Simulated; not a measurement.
## (PbS)2(AgBr)1 [001] superlattice, started as rocksalt type: phonons and vibrational spectra

Task: relax (PbS)2(AgBr)1 [001] superlattice, started as rocksalt type, then find its harmonic phonons.

Main program and level: unnamed code; DFT LDA, scalar-relativistic, plane waves, PAW.

The structure was built from a prototype and need not be the compound's stable phase.

## 1. The starting structure

Symmetry: I4/mmm, No. 139, tetragonal system. The conventional cell has a = 4.160 Å, b = 4.160 Å, c = 17.650 Å, α = 90.00°, β = 90.00°, γ = 90.00°. Nearest to Ag lie 2 S at 2.94 Å and 4 Br at 2.94 Å. Nearest to Br lie 2 Pb at 2.94 Å and 4 Ag at 2.94 Å. Nearest to Pb lie 1 Br at 2.94 Å and 5 S at 2.94 Å. Nearest to S lie 5 Pb at 2.94 Å and 1 Ag at 2.94 Å. Farther neighbours and most contacts between anions are not listed.

## 2. Coarse relaxation

A rough relaxation comes first, because large forces or stress need no tight tolerances yet.

Input file input.yaml:

```yaml
crystal:
  lattice:
    - [2.94167, 2.94167, 0.0]
    - [-2.94167, 2.94167, 0.0]
    - [2.94167, 0.0, 8.825]
  atoms:
    - { symbol: Ag, position: [0.666667, 0.333333, 0.666667] }
    - { symbol: Br, position: [0.166667, 0.833333, 0.666667] }
    - { symbol: Pb, position: [0.0, 0.0, 0.0] }
    - { symbol: Pb, position: [0.333333, 0.666667, 0.333333] }
    - { symbol: S, position: [0.5, 0.5, 0.0] }
    - { symbol: S, position: [0.833333, 0.166667, 0.333333] }
kpoints:
  mp_grid: { grid: [6, 6, 6] }
hamiltonian:
  xc: lda
scf:
  occupations: { method: gaussian, width: 0.1 }
output:
  forces: true
  stress: true
  eigenvalues: true
relax:
  adjacent_minimum: "off"
  f_tol: 0.05
  max_steps: 80
  cell: { stress_tol: 0.5 }
```

Started as:

```console
dft run input.yaml --threads 8 --pin off --max-ram 14336MiB --backend cpu --events-out ev --progress --plain --runs-dir out
```

Numbers of over 12 decimals in the logs are rounded to 6 here.

Output:

```text
[...]
- [2.905590, 2.905590, 0.0]
    - [-2.905590, 2.905590, 0.0]
    - [2.905590, 0, 8.477573]
  atoms:
    - { symbol: Ag, position: [0.666667, 0.333333, 0.666667] }
    - { symbol: Br, position: [0.166667, 0.833333, 0.666667] }
    - { symbol: Pb, position: [-0.00658725, 0.00658725, 0.013175] }
    - { symbol: Pb, position: [0.339921, 0.660079, 0.320159] }
    - { symbol: S, position: [0.513945, 0.486055, -0.027890] }
    - { symbol: S, position: [0.819388, 0.180612, 0.361224] }
[key lines of the parts left out:]
SCF converged after 4 iterations
Free energy (F): -35098.293275 eV
Fermi energy:    9.333332 eV
P = ⅓ Tr σ = -0.0109 GPa (-0.109 kbar)
```

Run time: 7.2 s. Hardware: 8 threads of Intel Xeon 6975P-C (Granite Rapids), shared host; peak memory 0.78 GiB; 46 s of CPU time.

Relaxation path:

```csv
step,energy less that of the first step (eV),largest force component (eV/Å),pressure (GPa),volume (Å³)
1,0.0000,0.6343,-2.77,152.73
2,-0.2008,0.4057,0.72,142.35
3,-0.2536,0.1881,0.33,142.76
4,-0.2725,0.0273,0.42,142.36
5,-0.2742,0.0237,-0.01,143.14
6*,-0.2730,0.0236,-0.01,143.14
```

Relaxation steps marked * repeat the geometry before them on a plane-wave basis chosen anew for their cell, so energy and pressure can jump there.

The run keeps the 16 symmetry operations that it works with, so distortions that break them were not tested.

```csv
"conventional cell, symmetrised",before,after,change
a (Å),4.160,4.109,-1.2 %
b (Å),4.160,4.109,-1.2 %
c (Å),17.650,16.955,-3.9 %
volume (Å³/atom),25.46,23.86,-6.3 %
```

The atoms that moved most (Å, as changes of fractional coordinates times the final cell):

```csv
atom,dx,dy,dz,length
S6,0.000,0.000,0.236,0.236
S5,0.000,0.000,-0.236,0.236
Pb3,0.000,0.000,0.112,0.112
Pb4,0.000,0.000,-0.112,0.112
```

The relaxed structure:

```xyz
6
Lattice="2.9056 2.9056 0.0000 -2.9056 2.9056 0.0000 2.9056 0.0000 8.4776" Properties=species:S:1:pos:R:3 pbc="T T T"
Ag    2.9056    2.9056    5.6517
Br    0.0000    2.9056    5.6517
Pb    0.0000    0.0000    0.1117
Pb    0.0000    2.9056    2.7142
S     0.0000    2.9056   -0.2364
S     2.9056    2.9056    3.0623
```

Numbers from this step:

```yaml
pressure: -0.01087 GPa
volume_per_atom: 23.86 Å³
gap_on_the_k_mesh: 0.5276 eV
direct_gap_on_mesh: 0.5276 eV
```

In this step the volume went from 25.46 to 23.86 Å³/atom.

## 3. Relaxation

The cell and atoms are relaxed, since residual forces and stress would shift the frequencies.

Input file input.yaml:

```yaml
crystal:
  lattice:
    - [2.9055897868, 2.9055897868, 0.0]
    - [-2.9055897868, 2.9055897868, 0.0]
    - [2.9055897868, 0.0, 8.4775728801]
  atoms:
    - { symbol: Ag, position: [0.6666666667, 0.3333333333, 0.6666666667] }
    - { symbol: Br, position: [0.1666666667, 0.8333333333, 0.6666666667] }
    - { symbol: Pb, position: [-0.0065872503, 0.0065872503, 0.0131745005] }
    - { symbol: Pb, position: [0.3399205836, 0.6600794164, 0.3201588328] }
    - { symbol: S, position: [0.5139451936, 0.4860548064, -0.0278903872] }
    - { symbol: S, position: [0.8193881397, 0.1806118603, 0.3612237206] }
kpoints:
  mp_grid: { grid: [8, 8, 8] }
hamiltonian:
  xc: lda
scf:
  occupations: { method: gaussian, width: 0.02 }
output:
  forces: true
  stress: true
  eigenvalues: true
  write_density: true
  write_potential: true
  elf: true
  volumetric_format: npy
relax:
  adjacent_minimum: "off"
  f_tol: 0.005
  max_steps: 80
  cell: { stress_tol: 0.05 }
```

Output:

```text
[...]
Crystal: 6 atoms, lattice volume = 143.143 Å³
Basis set: ecut = 420 eV, 2793 PW (Γ)
Bands: 40, of which v1, the nominal top of the filled ones, is band 33 counted from 1 (32 counted from 0)
Symmetry: 16 space group operations
[...]
k-points: 59 of 512
[...]
SCF iter   1: F=—  HF=-35098.318968 eV  |F-HF|=—  |Δ(HF+E_count)|=         —  Δρ=7.51e-3  dr2=1.04e-1  ethr=1.77e-3  ⟨swp⟩=7.1  Hψ=10097  notcnv=0  defer=2
[...]
SCF iter   7: F=-35098.291691 eV  HF=-35098.291691 eV  |F-HF|=1.07e-8  |Δ(HF+E_count)|=   8.36e-8  Δρ=3.76e-6  dr2=2.54e-8  ethr=1.52e-10  ⟨swp⟩=14.8  Hψ=19296  notcnv=0
SCF 1 converged in 7 iterations: F = -35098.291691 eV  dr2 = 2.54e-8
[...]
relax step   1: F+E_penalty+E_count = -35098.29169073 eV  Δ(F+E_penalty+E_count) = +0.000e0 eV  max|allowed force component| = 2.312e-2 eV/Å  Δτ_max = 0.0000 Å  P = -0.001 GPa  Ω = 143.143 Å³  (7 SCF iters, dr2 threshold 1.00e-7 eV, accepted)
Crystal: 6 atoms, lattice volume = 143.100 Å³
[...]
SCF iter   5: F=-35098.291860 eV  HF=-35098.291860 eV  |F-HF|=3.58e-9  |Δ(HF+E_count)|=   1.75e-8  Δρ=2.10e-6  dr2=8.40e-9  ethr=5.06e-11  ⟨swp⟩=8.6  Hψ=14594  notcnv=0
SCF 2 converged in 5 iterations: F = -35098.291860 eV  dr2 = 8.40e-9
relax step   2: F+E_penalty+E_count = -35098.29186012 eV  Δ(F+E_penalty+E_count) = -1.694e-4 eV  max|allowed force component| = 4.702e-3 eV/Å  Δτ_max = 0.0052 Å  P = +0.037 GPa  Ω = 143.100 Å³  energy of the carried Pulay correction = +5.767e-6 eV  (5 SCF iters, dr2 threshold 3.34e-8 eV, accepted)
Crystal: 6 atoms, lattice volume = 143.229 Å³
[...]
SCF iter   4: F=-35098.291869 eV  HF=-35098.291869 eV  |F-HF|=5.09e-9  |Δ(HF+E_count)|=   1.81e-8  Δρ=2.65e-6  dr2=1.18e-8  ethr=2.53e-11  ⟨swp⟩=7.1  Hψ=16310  notcnv=0
SCF 3 converged in 4 iterations: F = -35098.291869 eV  dr2 = 1.18e-8
relax step   3: F+E_penalty+E_count = -35098.29186885 eV  Δ(F+E_penalty+E_count) = -8.727e-6 eV  max|allowed force component| = 1.111e-3 eV/Å  Δτ_max = 0.0015 Å  P = -0.022 GPa  Ω = 143.229 Å³  energy of the carried Pulay correction = -1.150e-5 eV  (4 SCF iters, dr2 threshold 1.67e-8 eV, accepted)
[...]
SCF iter   1: F=—  HF=-35098.291878 eV  |F-HF|=—  |Δ(HF+E_count)|=         —  Δρ=3.00e-6  dr2=1.32e-8  ethr=1.21e-7  ⟨swp⟩=4.5  Hψ=17732  notcnv=0
eigensolver tolerance schedule: the retry pair's looser diagonalisation over-reported the residual by 6043.13 of it (diagonalisation noise at 0.31 of the residual, at the tolerance the schedule requests for it); recorded, not acted on — ethr = c·dr2/N_el stays at c = 1.0e-1
SCF iter   2: F=—  HF=-35098.291882 eV  |F-HF|=—  |Δ(HF+E_count)|=   4.17e-6  Δρ=1.50e-6  dr2=3.06e-9  ethr=2.01e-11  ⟨swp⟩=3.6  Hψ=6081  notcnv=0
[...]
SCF iter   4: F=-35098.291882 eV  HF=-35098.291882 eV  |F-HF|=7.28e-12  |Δ(HF+E_count)|=  2.91e-11  Δρ=1.35e-7  dr2=2.08e-11  ethr=1.00e-12  ⟨swp⟩=6.6  Hψ=13732  notcnv=0
SCF 4 converged in 4 iterations: F = -35098.291882 eV  dr2 = 2.08e-11
relax step   4: F+E_penalty+E_count = -35098.29188176 eV  Δ(F+E_penalty+E_count) = -1.291e-5 eV  max|allowed force component| = 1.115e-3 eV/Å  Δτ_max = 0.0000 Å  P = -0.022 GPa  Ω = 143.229 Å³  stress off target by 2.90e-2 GPa  SCF on the basis re-selected at this cell (its energy is not comparable with the rows above)  (4 SCF iters)
basis re-selected at this cell: Δ(F+E_penalty+E_count) = -1.291e-5 eV, ΔP = +0.000 GPa vs the last step (what re-selecting the basis moved, of the pressure what is left beyond the Pulay correction that the steps carried, after the strain that the cell walked since its last selection, with what the two solves' SCF thresholds leave and, on support functions, any second-order correction that the steps lacked; it is no m [...]
SCF converged after 4 iterations
Free energy (F): -35098.291882 eV
[...]
Internal energy: -35098.291882 eV  (E = F + TS)
E sigma→0 (E₀):  -35098.291882 eV
Fermi energy:    9.323446 eV
[...]
--- Forces (eV/Å), atoms counted from 1 ---
  atom   1  Ag     0.00000000     0.00000000     0.00000000
  atom   2  Br    -0.00000000    -0.00000000     0.00000000
  atom   3  Pb     0.00000000     0.00000000     0.00037483
  atom   4  Pb     0.00000000     0.00000000    -0.00037483
  atom   5  S     -0.00000000    -0.00000000     0.00111523
  atom   6  S     -0.00000000    -0.00000000    -0.00111523
  max |Σ_I F_I| component: 1.73e-18 eV/Å
--- Stress (GPa, compression-positive) ---
       -0.029046      -0.000000       0.000000
        0.000000      -0.029046       0.000000
        0.000000       0.000000      -0.007870
  P = ⅓ Tr σ = -0.0220 GPa (-0.220 kbar)
--- Band table (eV; the first three rows and the last of 59) ---
  k-point 0: bands = [... 29 lower, 6.4033, 6.7509, 6.7959, 6.7959, 9.6223, 13.1758, 13.3523, 13.7900, ... 3 higher]
  k-point 1: bands = [... 29 lower, 6.5865, 6.8085, 6.8085, 6.8354, 9.8368, 12.9105, 13.1639, 13.7686, ... 3 higher]
  k-point 2: bands = [... 29 lower, 6.8382, 6.8382, 6.8947, 7.1283, 10.4086, 12.2019, 13.1377, 13.7171, ... 3 higher]
  k-point 58: bands = [... 29 lower, 5.9414, 5.9414, 6.3827, 7.2656, 11.3934, 11.6961, 12.4627, 12.4627, ... 3 higher]
--- Relaxed structure (3 steps of the walk, 3 accepted, 1 SCFs on fresh bases) ---
[...]
cell:  # Å, volume = 143.2291 Å³
    - [2.907164, 2.907164, 0.0]
    - [-2.907164, 2.907164, 0.0]
    - [2.907164, 0.0, 8.473487]
  atoms:
    - { symbol: Ag, position: [0.666667, 0.333333, 0.666667] }
    - { symbol: Br, position: [0.166667, 0.833333, 0.666667] }
    - { symbol: Pb, position: [-0.00666663, 0.00666663, 0.013333] }
    - { symbol: Pb, position: [0.340000, 0.660000, 0.320000] }
    - { symbol: S, position: [0.513549, 0.486451, -0.027099] }
    - { symbol: S, position: [0.819784, 0.180216, 0.360432] }
```

Wall time 7.8 s (8 threads); peak memory 0.85 GiB; 52 s of CPU time.

Step by step:

```csv
step,energy less that of the first step (eV),largest force component (eV/Å),pressure (GPa),volume (Å³)
1,0.0000,0.0231,0.00,143.14
2,-0.0002,0.0047,0.04,143.10
3,-0.0002,0.0011,-0.02,143.23
4*,-0.0002,0.0011,-0.02,143.23
```

Relaxation steps marked * repeat the geometry before them on a plane-wave basis chosen anew for their cell, so energy and pressure can jump there.

The run keeps the 16 symmetry operations that it works with, so distortions that break them were not tested.

```csv
"conventional cell, symmetrised",before,after,change
a (Å),4.109,4.111,+0.1 %
b (Å),4.109,4.111,+0.1 %
c (Å),16.955,16.947,-0.0 %
volume (Å³/atom),23.86,23.87,+0.1 %
```

The relaxed structure:

```xyz
6
Lattice="2.9072 2.9072 0.0000 -2.9072 2.9072 0.0000 2.9072 0.0000 8.4735" Properties=species:S:1:pos:R:3 pbc="T T T"
Ag    2.9072    2.9072    5.6490
Br    0.0000    2.9072    5.6490
Pb    0.0000    0.0000    0.1130
Pb    0.0000    2.9072    2.7115
S     0.0000    2.9072   -0.2296
S     2.9072    2.9072    3.0541
```

This step gave:

```yaml
pressure: -0.02199 GPa
gap_on_the_k_mesh: 0.5295 eV
volume_per_atom: 23.87 Å³
direct_gap_on_mesh: 0.5295 eV
```

Valence density in the ab plane of the cell as run, not the conventional one, at fractional z = 0.667, with atoms of Ag and Br within 0.2 Å of it. It is the smooth field of the valence electrons, not physical close to the nuclei.

Values in e/Å³, 14 rows by 14 columns, each cell a mean:
```
 1  1  1  1  1  1  0  0  0  0  0  0  0  1
 1  1  0  1  1  1  0  0  0  0  0  0  0  1
 1  1  0  1  1  1  0  0  0  0  0  0  0  1
 1  1  1  1  1  1  0  0  0  0  0  0  0  1
 1  1  1  1  1  0  0  0  0  0  0  0  0  0
 0  0  1  1  0  0  0  0  0  1  0  0  0  0
 0  0  0  0  0  0  0  1  2  3  3  1  0  0
 0  0  0  0  0  0  1  2  7 10  8  4  1  0
 0  0  0  0  0  0  1  4 13 18 15  7  2  0
 0  0  0  0  0  0  1  4 13 18 15  7  2  0
 0  0  0  0  0  0  1  2  7 10  8  4  1  0
 0  0  0  0  0  0  0  1  2  3  3  1  0  0
 0  0  1  1  0  0  0  0  0  1  0  0  0  0
 1  1  1  1  1  0  0  0  0  0  0  0  0  0
```
Columns run along a (4.1 Å), rows up along b (4.1 Å). Atoms in or near the plane, at fractional coordinates: Ag at (0.67, 0.33), Br at (0.17, 0.83).

Electrostatic potential energy in the ab plane of the cell as run, not the conventional one, at fractional z = 0.667, with atoms of Ag and Br within 0.2 Å of it. With pseudopotentials it is smooth inside the atoms' cores, unlike the true potential.

Ten even steps from '0' (-66 eV) to '9' (13 eV), each cell a mean:
```
51004799999998
30002699999998
30002699999998
51004799999998
86557999999999
99889999888999
99999998666799
99999986545689
99999975434579
99999975434579
99999986545689
99999998666799
99889999888999
86557999999999
```
Columns run along a (4.1 Å; values clipped at the 3rd and 97th percentile), rows up along b (4.1 Å). Atoms in or near the plane, at fractional coordinates: Ag at (0.67, 0.33), Br at (0.17, 0.83).

ELF in the ab plane of the cell as run, not the conventional one, at fractional z = 0.667, with atoms of Ag and Br within 0.2 Å of it. It is the smooth field of the valence electrons, not physical close to the nuclei.

Ten even steps from '_' (0.01) to '@' (0.86), each cell a mean:
```
@@**--==@@@@##--______..**@@
%%::____**@@%%==..____--##@@
%%::____**@@%%==..____--##@@
@@**--==@@@@##--______..**@@
@@@@@@@@@@%%--..........::**
##@@@@@@##==....::::::....--
::==**++--....--==++++==::..
....::::....::==**##**++--..
..________..--++%%@@%%**==::
..________..--++%%@@%%**==::
....::::....::==**##**++--..
::==**++--....--==++++==::..
##@@@@@@##==....::::::....--
@@@@@@@@@@%%--..........::**
```
Columns run along a (4.1 Å), rows up along b (4.1 Å). Atoms in or near the plane, at fractional coordinates: Ag at (0.67, 0.33), Br at (0.17, 0.83).

In this step the volume went from 23.86 to 23.87 Å³/atom.

## 4. Tight relaxation

Phonons need a cell at rest on their own settings, so the relaxation is repeated with tight tolerances on forces and stress on the k mesh and occupations of the first response run.

Input file input.yaml:

```yaml
crystal:
  lattice:
    - [2.9071640487, 2.9071640487, 0.0]
    - [-2.9071640487, 2.9071640487, 0.0]
    - [2.9071640487, 0.0, 8.4734873861]
  atoms:
    - { symbol: Ag, position: [0.6666666667, 0.3333333333, 0.6666666667] }
    - { symbol: Br, position: [0.1666666667, 0.8333333333, 0.6666666667] }
    - { symbol: Pb, position: [-0.0066666263, 0.0066666263, 0.0133332527] }
    - { symbol: Pb, position: [0.3399999597, 0.6600000403, 0.3200000807] }
    - { symbol: S, position: [0.5135494247, 0.4864505753, -0.0270988495] }
    - { symbol: S, position: [0.8197839086, 0.1802160914, 0.3604321828] }
kpoints:
  mp_grid: { grid: [8, 8, 8] }
hamiltonian:
  xc: lda
scf:
  occupations: { method: fixed }
output:
  forces: true
  stress: true
  eigenvalues: true
relax:
  adjacent_minimum: "off"
  f_tol: 0.001
  max_steps: 60
  cell: { stress_tol: 0.01 }
```

Output:

```text
[...]
Crystal: 6 atoms, lattice volume = 143.229 Å³
Basis set: ecut = 420 eV, 2793 PW (Γ)
Bands: 40, of which v1, the nominal top of the filled ones, is band 33 counted from 1 (32 counted from 0)
Symmetry: 16 space group operations
[...]
k-points: 59 of 512
[...]
cell:  # Å, volume = 143.1742 Å³
    - [2.906592, 2.906592, 0]
    - [-2.906592, 2.906592, 0]
    - [2.906592, 0, 8.473572]
  atoms:
    - { symbol: Ag, position: [0.666667, 0.333333, 0.666667] }
    - { symbol: Br, position: [0.166667, 0.833333, 0.666667] }
    - { symbol: Pb, position: [-0.00667777, 0.00667777, 0.013356] }
    - { symbol: Pb, position: [0.340011, 0.659989, 0.319978] }
    - { symbol: S, position: [0.513541, 0.486459, -0.027083] }
    - { symbol: S, position: [0.819792, 0.180208, 0.360416] }
[key lines of the parts left out:]
SCF converged after 5 iterations
Free energy (F): -35098.291886 eV
Fermi energy:    9.065515 eV
P = ⅓ Tr σ = 0.0010 GPa (0.010 kbar)
```

It took 7.1 s on 8 threads; peak memory 0.85 GiB; 49 s of CPU time.

Little changed from the start: no atom moved by 0.005 Å and no cell edge by 0.1 %.

This step gave:

* pressure: 9.85e-4 GPa
* gap on the k-mesh: 0.5285 eV
* volume per atom: 23.86 Å³
* direct gap on mesh: 0.5285 eV

The largest force component left is 0.55 meV/Å and the pressure is 0.001 GPa, within the tolerances set. The cell now holds 23.86 Å³/atom.

(Part 1 of 2 ends here.)

[Logs are printed without paths, hosts, clocks, repeated set-up lines and the standing remarks that a program may print on its own settings, such as how far it seeks lower states.]

[Hosts, paths, dates, database ids (printed as entryN), source tags and the programs' standing remarks are cut or masked in the printed files.]
